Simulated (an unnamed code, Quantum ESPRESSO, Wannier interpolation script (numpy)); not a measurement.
## free-standing square Ni monolayer, spacing 2.356 A: anomalous Hall and Nernst conductivities from Wannier functions

How large a transverse current does the Berry curvature of free-standing square Ni monolayer, spacing 2.356 A drive, and how does it follow the filling?

Main program and level: unnamed code; PBEsol, plane waves, spinors with spin–orbit coupling; Wannier interpolation.

This is a report of a sequence of runs, with most program output left out.

## (1) Starting point

The cell holds 1 atom: 1 Ni. Cell: a = 2.356 Å, b = 2.356 Å, c = 14.000 Å, α = 90.0°, β = 90.0°, γ = 90.0°. model lattice. Vacuum lies along c.

 

## (2) SCF on spinors

Anomalous and spin Hall currents need spin–orbit coupling here, so the states are spinors from the start. The run fixes the density and the energy scale for the windows of the Wannier step. With the coupling on, the direction of the moments lowers the symmetry and decides which components may be finite. A path through the zone is solved too, as a test for the model.

Starting order: parallel moments, majority spin along (0.00, 0.00, 1.00).

File input.yaml:

```yaml
crystal:
  lattice:
    - [2.356, 0.0, 0.0]
    - [0.0, 2.356, 0.0]
    - [0.0, 0.0, 14.0]
  atoms:
    - { symbol: Ni, position: [0.0, 0.0, 0.5], spin: 1.0, spin_axis: [0.0, 0.0, 1.0] }
kpoints:
  mp_grid: { grid: [9, 9, 1] }
  band_path:
    path: [[0.0, 0.0, 0.0], [0.0, 0.5, 0.0], [0.5, 0.5, 0.0], [0.0, 0.0, 0.0]]
    npoints: 15
scf:
  occupations: { method: fermi_dirac, width: 0.05 }
  n_extra_bands: 10
  max_iter: 120
hamiltonian:
  xc: pbesol
  pseudopotentials: { kind: nc_fr }
magnetization:
  noncollinear: true
  spin_orbit: true
basis:
  ecutwfc: 1070.0
output:
  write_bands: true
  eigenvalues: true
checkpoint:
  write: ck
```

Command:

```console
> dft run input.yaml --threads 2 --pin off --max-ram 6144MiB --backend cpu --events-out ev --progress --plain --runs-dir out
```

Wall time 34 s (2 threads of Arm Neoverse V2, shared host); peak memory 0.7 GiB; 68 s of CPU time.

This step gave:

```yaml
fermi_energy: -1.843 eV
magnetization: 0.8997 μB
```

Spin moment about the atom, smooth weight 0.5 Å wide by atom:

```
atom  x (μB)  y (μB)  z (μB)   size
 Ni1   0.000   0.000   0.930  0.930
```

The run ends ferromagnetic, in the typed pattern.

The cutoff lies under the one recommended for these potentials, to save time; total energies need not be converged at it.

## (3) Overlaps and projections

Hall sums need up to millions of k-points, far too many to solve directly. Wannier functions carry the Hamiltonian from a coarse mesh to any point. States in the frozen window are kept exactly on the mesh, and the wide outer window gives the s and p orbitals states to project on.

Trial orbitals: Ni 4s, Ni 4p and Ni 3d (18 spinor functions). The windows are counted from the Fermi energy of the run before: outer to 38.0 eV above it, frozen to 3.0 eV.

input.yaml, the sections that differ from step 2:

```yaml
kpoints:
  mp_grid: { grid: [9, 9, 1] }
checkpoint:
  read: ck
  post_process_only: true
output:
  wannier:
    kmesh: [6, 6, 1]
    projections:
      - { species: Ni, l: s, shell: 4 }
      - { species: Ni, l: p, shell: 4 }
      - { species: Ni, l: d, shell: 3 }
    seedname: w
    disentanglement:
      window: [-7.49, 36.16]
      frozen_window: [-7.49, 1.16]
      conv_tol: 1.0e-07
      mix: 1.0
    minimise: true
    conv_tol: 1.0e-05
    max_iter: 1500
    write_tb: true
    ahc: { kmesh: [18, 18, 1], sigma_tolerance_s_per_cm: 50.0 }
# crystal, scf, hamiltonian, magnetization, basis: as in step 2
```

Wall time 2 min (2 threads); peak memory 1.1 GiB.

Read from the output:

- gauge-invariant spread: 12.42 Å²
- total spread: 15.50 Å²
- line searches of the spread: 49
- subspace iterations: 53
- mean miss of frozen states between mesh points: 0.01801 eV

w.ahc.toml

```text
mesh = [18, 18, 1]
sigma_tolerance_s_per_cm = 50.0
# the errors of sigma are of its sum over the zone: they say nothing of the Wannier model that is summed
dis_n_iter = 53
dis_converged = true
minimise_n_iter = 49
minimise_converged = true
minimise_end = "settled"
b_vectors_match_mmn = true
fermi_source = "both-meshes"

[[fermi]]
fermi_ev = -1.8624
sigma_source = "wannier-interpolation"
sigma_s_per_cm = [-0.0475, -0.0510, 114.9374]

[fermi.scan]
fermi_ev = -1.8624
bz_sum = "stratified"
sigma_s_per_cm = [-0.0475, -0.0510, 114.9374]
sigma_error_s_per_cm = [0.0199, 0.0242, 1.8989]
stratified_sigma_s_per_cm = [-0.0475, -0.0510, 114.9374]
stratified_standard_error_s_per_cm = [0.0199, 0.0242, 1.8989]
near_crossing_error_s_per_cm = 3.0129
filled_states_min_max = [7, 12]
cells_refined = 0

[fermi.scan.terms_ang2]
omega_bar = [0.0000, 0.0000, -0.0019]
d_a = [0.0001, 0.0001, -0.0000]
d_d = [0.0000, 0.0000, -0.3649]
```

The run warns that some states missed the solver's threshold; the test on the path below shows whether that reached the model.

## (4) Interpolation on dense meshes

The Berry curvature peaks sharply where spin–orbit coupling splits states near the Fermi energy, so the sum is repeated on finer meshes, and a temperature smooths the occupation step.

A script picks the subspace from the projections, lowers the spread by a short descent, and takes spin and orbital operators from the orthonormalised projections. Pairs of states closer than 0.02 eV are damped in the spin and orbital sums (the key broadening serves the optics alone). Meshes are rounded to multiples of the Wannier mesh, and the results are averaged over the point group, which imposes its zeros and equalities. The tops of the windows are set anew from the energies on the Wannier mesh. The key l_leaves_out drops the listed p shells from the orbital operator. The cell holds 14.0 Å along the normal, vacuum included. Logs give S/cm of that cell; tables and results give the sheet's conductance, and components with a current or field along the normal have no meaning. The axis is that of the majority spin, which the programs print as a positive magnetization.

File berry.in:

```
seed = w
model = projections
fermi_energy = -1.84325
temperature = 300
threads = 2
electrons = 10
moments = -0.000 -0.000 0.930
meshes = 72 72 1  150 150 1  222 222 1
reduce_mesh = true
outer_window = -7.49 34.74
frozen_window = -7.49 1.16
subspace_iterations = 15
spread_steps = 150
start = atomic
l_leaves_out = 2  # p shells of the metals
broadening = 0.1
plane = -0.5 -0.5 -0.0  1 0 0  0 1 0
plane_points = 61
node_window = 0.2
node_mesh = 14
tight_binding_limit = true
bands_file = bands.tsv
path = 0 0 0  0 0.5 0  0.5 0.5 0  0 0 0
check_window = 1.5
```

Command:

```console
> python berry.py berry.in
```

Run time: 8.5 s. Hardware: 2 threads; peak memory 0.23 GiB; 13 s of CPU time.

Counting electrons on the dense mesh moves the Fermi energy by -31 meV from the typed one; the mesh and smearing of the self-consistent run and the miss of the model all enter. All sums of the script use the moved value.

The model follows the run's bands within 1.5 eV of the Fermi energy to 20 meV r.m.s. and 163 meV at worst, inside the 50 and 400 meV that were set as limits.

Wannier model against the run's bands. Electronic bands along the path, in eV, zero at the Fermi level of the self-consistent run; # counts the bands kept:

```
          point     #7     #8     #9    #10    #11    #12   #13   #14
              Γ  -1.02  -0.95  -0.73   0.17   0.27   0.48  0.89  0.98
0.47 of the way  -1.16  -1.01  -0.97  -0.84   0.02   0.29  3.65  3.71
              X  -0.87  -0.50  -0.32   0.37   1.28   1.32  4.85  5.24
0.53 of the way  -0.80  -0.78  -0.53  -0.07   4.47   4.61  5.54  5.80
              M  -0.69   0.01   0.08   1.07   7.53   7.57  7.72  7.76
0.53 of the way  -1.43  -0.99  -0.80  -0.63  -0.36  -0.09  7.43  7.48
              Γ  -1.02  -0.95  -0.73   0.17   0.27   0.48  0.89  0.98
```

The same for DFT:

```
point     #7     #8     #9   #10   #11   #12   #13   #14
    Γ  -1.02  -0.95  -0.73  0.17  0.27  0.48  0.89  0.98
    X  -0.87  -0.50  -0.32  0.37  1.28  1.32  4.64  5.01
    M  -0.69   0.01   0.08  1.07  7.44  7.47  7.62  7.65
    Γ  -1.02  -0.95  -0.73  0.17  0.27  0.48  0.89  0.98
```

On the meshes from coarse to fine the Hall conductance at 300 K reads 0.443, 0.443 and 0.444 e²/h. The last step changes it by under 1 %, so at the Fermi energy the sum has settled for this model.

On the meshes from coarse to fine the spin Hall component z:xy at 300 K reads 0.239, 0.237 and 0.238 (hbar/e) e²/h. The last step changes it by under 1 %, so at the Fermi energy the sum has settled for this model.

T = 300 K, mesh [222, 222, 1]. Table of anomalous Hall conductivity, xy by shift of the Fermi energy, zero at the neutral filling:

shift of the Fermi energy (eV), anomalous Hall conductivity, xy (e²/h) and a bar from the least value:
```
    -1.50      -2.26 
    -1.40      -0.90 ##########
    -1.35      -0.43 ##############
    -1.25      -0.47 #############
    -1.20      -0.74 ###########
    -1.10      -1.18 ########
    -1.00      -0.77 ###########
    -0.95       0.09 #################
    -0.85       1.15 #########################
    -0.75       1.81 ##############################
    -0.70       1.38 ###########################
    -0.60       0.61 #####################
    -0.55       0.62 #####################
    -0.45       1.23 ##########################
    -0.35       1.60 ############################
    -0.30       1.44 ###########################
    -0.20       0.30 ###################
    -0.10       0.36 ###################
    -0.05       0.40 ####################
     0.00       0.44 ####################
     0.05       0.52 ####################
     0.10       0.63 #####################
     0.20       0.82 #######################
     0.30       0.41 ####################
     0.35       0.35 ###################
     0.45       0.18 ##################
     0.55       0.07 #################
     0.60       0.07 #################
     0.70       0.05 #################
     0.75       0.05 #################
     0.85       0.04 #################
     0.95       0.04 #################
     1.00       0.05 #################
     1.10       0.05 #################
     1.20       0.04 #################
     1.25       0.04 #################
     1.35       0.04 #################
     1.40       0.04 #################
     1.50       0.03 #################
```

Bands and moments of 0 K. The anomalous Nernst conductivity, xy by T:

```
T (K)  anomalous Nernst conductivity, xy (nA/K)
   50                                    -0.056
  100                                    -0.098
  150                                     -0.15
  200                                    -0.207
  300                                    -0.337
  400                                    -0.465
  500                                    -0.545
```

T = 300 K, mesh [222, 222, 1]. Spin Hall conductivity, z:xy against shift of the Fermi energy, zero at the neutral filling:

```
shift of the Fermi energy (eV)  spin Hall conductivity, z:xy ((hbar/e) e²/h)
                         -1.50                                         0.198
                         -1.35                                         0.351
                         -1.20                                         0.108
                         -1.05                                         0.492
                         -0.95                                         0.876
                         -0.80                                         0.084
                         -0.65                                         0.194
                         -0.50                                         0.431
                         -0.35                                         0.739
                         -0.20                                         0.214
                         -0.05                                         0.222
                          0.00                                         0.238
                          0.05                                         0.265
                          0.20                                         0.353
                          0.35                                         -0.05
                          0.50                                         0.052
                          0.65                                          0.06
                          0.80                                         0.054
                          0.95                                         0.051
                          1.05                                         0.051
                          1.20                                         0.048
                          1.35                                         0.043
                          1.50                                         0.038
```

Sign(Ω) log10(1 + |Ω|/Å²), Ω along z of the filled states over k along [1.0, 0.0, 0.0] and k along [0.0, 1.0, 0.0].

Ten even steps from '0' (-0.82) to '9' (0.35), each cell a mean:
```
777778777776665566677777877777
777788767666654456666767887777
777897666666522225666666798777
788976666655567765556666679887
777666655666666666666556666777
776666566776666666677665666677
776665667776666666677766566677
776655677776555555677776556677
666646666654333333456666646666
665357666653003300356666753566
653167666653156651356666761356
653167666653156651356666761356
665357666653003300356666753566
666646666654333333456666646666
776655677776555555677776556677
776665667776666666677766566677
776666566776666666677665666677
777666655666666666666556666777
788976666655567765556666679887
777897666666522225666666798777
777788767666654456666767887777
777778777776665566677777877777
```
Columns: k along [1.0, 0.0, 0.0] from -0.5 to 0.5; rows upwards: k along [0.0, 1.0, 0.0] from -0.5 to 0.5.

## (5) A second gauge

The Hall conductivity doesn't hang on the choice of functions if both span the same states, so a second set is a check.

File berry.in:

```
seed = w
model = tb_file
fermi_energy = -1.84325
temperature = 300
threads = 2
electrons = 10
moments = -0.000 -0.000 0.930
meshes = 72 72 1  150 150 1
all_quantities = false
reduce_mesh = true
bands_file = bands.tsv
path = 0 0 0  0 0.5 0  0.5 0.5 0  0 0 0
check_window = 1.5
```

Command:

```console
> python berry.py berry.in
```

Elapsed: 1.5 s, on 2 threads; peak memory 0.08 GiB.

Numbers from this step:

```
miss along the path near the Fermi energy, r.m.s. : 0.01344 eV
total spread                                      : 15.50 Å²
```

On the same mesh the Hall value goes from 0.443 to 0.429 e²/h, a change of 3.2 %, so on this mesh it hardly hangs on this choice. The Nernst value goes from -0.34 to -0.39 nA/K.

## (6) Another try

One choice of the model is changed to see whether the results hang on it: a higher frozen window.

File berry.in:

```
seed = w
model = projections
fermi_energy = -1.84325
temperature = 300
threads = 2
electrons = 10
moments = -0.000 -0.000 0.930
meshes = 72 72 1  150 150 1
reduce_mesh = true
outer_window = -7.49 34.74
subspace_iterations = 15
spread_steps = 150
start = atomic
l_leaves_out = 2  # p shells of the metals
broadening = 0.1
frozen_window = -7.49 4.00
bands_file = bands.tsv
path = 0 0 0  0 0.5 0  0.5 0.5 0  0 0 0
check_window = 1.5
```

Command:

```console
> python berry.py berry.in
```

Elapsed: 5 s, on 2 threads; peak memory 0.23 GiB.

Read from the output:

* gauge-invariant spread: 18.65 Å²
* miss along the path near the Fermi energy, r.m.s.: 0.04223 eV
* miss along the path near the Fermi energy, largest: 0.3465 eV
* total spread: 29.68 Å²

On the same mesh the Hall value goes from 0.443 to 0.415 e²/h, a change of 6.4 %. The Nernst value goes from -0.34 to -0.40 nA/K.

## (7) Another try

One choice of the model is changed to see whether the results hang on it: a long subspace iteration.

Changes to berry.in since step 6:

```diff
@@ -10,3 +10,3 @@
 outer_window = -7.49 34.74
-subspace_iterations = 15
+frozen_window = -7.49 1.16
 spread_steps = 150
@@ -15,3 +15,3 @@
 broadening = 0.1
-frozen_window = -7.49 4.00
+subspace_iterations = 120
 bands_file = bands.tsv
```

Command:

```console
> python berry.py berry.in
```

It took 8 s on 2 threads; peak memory 0.23 GiB.

Read from the output:

| Property | Result |
| --- | --- |
| gauge-invariant spread | 12.19 Å² |
| miss along the path near the Fermi energy, r.m.s. | 0.02305 eV |
| miss along the path near the Fermi energy, largest | 0.1887 eV |
| total spread | 19.23 Å² |

On the same mesh the Hall value goes from 0.443 to 0.445 e²/h, a change of 0.49 %, so on this mesh it hardly hangs on this choice. The Nernst value goes from -0.34 to -0.34 nA/K.

## (8) By hand

The log gives 122.8 S/cm for a cell 14.00 Å high. A sheet's conductance is that value times the height: 122.8 S/cm × 14.00×10⁻⁸ cm = 1.719×10⁻⁵ S. One quantum is e²/h = 3.874×10⁻⁵ S, so the sheet carries 0.444 e²/h, whatever the vacuum.

## (9) Outcome

```json
{
  "state": "ferromagnetic",
  "anomalous Hall conductivity at 300 K, σ_xy": "0.444 e²/h",
  "anomalous Nernst conductivity at 300 K, α_xy": "-0.337 nA/K",
  "spin Hall conductivity z:xy (spin:current,field) at 300 K": "0.238 (hbar/e) e²/h",
  "Wannier functions": "18, miss along the path 20 meV r.m.s. near the Fermi energy"
}
```

**Reading.** At 300 K the intrinsic Hall conductivity of the sheet is 0.444 e²/h. The spin Hall conductivity z:xy is 0.238 (hbar/e) e²/h. Within ±1.0 eV this spin Hall component is largest in size, about 0.88, with the Fermi energy shifted by -0.95 eV; away from zero shift the mesh wasn't checked. Two sets of Wannier functions give Hall values 3.2 % apart on the same mesh. In doubt: the spin Hall value (on a common mesh another Wannier model of this state gives 0.0831 against 0.237 for one component). A shift of the Fermi energy by ±0.1 eV moves the largest component between 0.364 and 0.63 e²/h, so doping, disorder or another functional can change it much. Leaving out the off-diagonal position elements (the tight-binding limit) moves the Hall vector by 0.46 %. The curvature on the map reaches about 14 Å². In the results only the spin Hall component with the spin along the moments is given; where spin–orbit splittings are small, it also hangs on the damping of close pairs (0.02 eV here). Only the intrinsic part is computed; wherever there are carriers, scattering adds side-jump and skew parts of either sign. The typed magnetic state was kept; it was not shown to be the lowest, and a real sample may order otherwise. The atoms were not relaxed.

[Logs and program files are shortened in this print: banners, set-up blocks, solver, clock and traceback lines can be left out without a mark of their own.]

[Logs are printed without paths, hosts, clocks, repeated set-up lines and the standing remarks that a program may print on its own settings, such as how far it seeks lower states.]

[Hosts, paths, dates, database ids (printed as entryN), source tags and the programs' standing remarks are cut or masked in the printed files.]

[Where a cell is said to come from a database of computed structures, the database is the Materials Project.]

[Lattice constants of own cells that a recipe calls measured were typed without a cited source.]

[This study's Quantum ESPRESSO runs used version 7.5.]
